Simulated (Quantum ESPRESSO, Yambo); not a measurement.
Planning a run of Yambo 5.3.0 on P (buckled honeycomb monolayer). The input:

```
HF_and_locXC
gw0
dyson
ppa
em1d
rim_cut
rim_w
RandQpts= 3000000
RandGvec= 100 RL
CUTGeo= "slab z"
RandGvecW= 9 RL
EXXRLvcs= 36 Ry
VXCRLvcs= 144 Ry
Chimod= "HARTREE"
% BndsRnXp
 1 | 66 |
%
NGsBlkXp= 331 RL
% LongDrXp
 1 | 1 | 0 |
%
% GbndRnge
 1 | 66 |
%
DysSolver= "n"
ExtendOut
PPAPntXp= 27.21138 eV
% QPkrange
 5 | 5 | 4 | 7 |
 3 | 3 | 4 | 7 |
 1 | 1 | 4 | 7 |
%
```

```sh
OMP_NUM_THREADS=2 mpirun -n 2 yambo -F gw5.in -J gw5 -C gw5 > gw5.log
```

The stored states that it reads are on a 6×6×1 mesh. The cell holds 2 atoms: 2 P. Its edges and angles: a = 3.349 Å, b = 3.349 Å, c = 14.000 Å, α = 90.0°, β = 90.0°, γ = 120.0°. It derives from  (P_buck-mono). Vacuum lies along c.

**Question.** Estimate wall time and host memory on 2 MPI ranks of Arm Neoverse V1, shared host.

It took 85 s; on shared hardware allow 42 s to 2.8 min. Peak host memory was 1.0 GiB.

The screening grows as filled bands × empty bands × pairs of k points, times the square of the screening basis for the matrix.

[Paths, hosts, dates, memory and timing lines, banners, echoed tables and standing remarks are left out of the program output.]

[Logs are printed without paths, hosts, clocks, repeated set-up lines and the standing remarks that a program may print on its own settings, such as how far it seeks lower states.]

[Runs of the session that timed out or met a known fault of the program may be left out.]

[Hosts, paths, dates, database ids (printed as entryN), source tags and the programs' standing remarks are cut or masked in the printed files.]

[This study's Quantum ESPRESSO runs used version 7.5.]
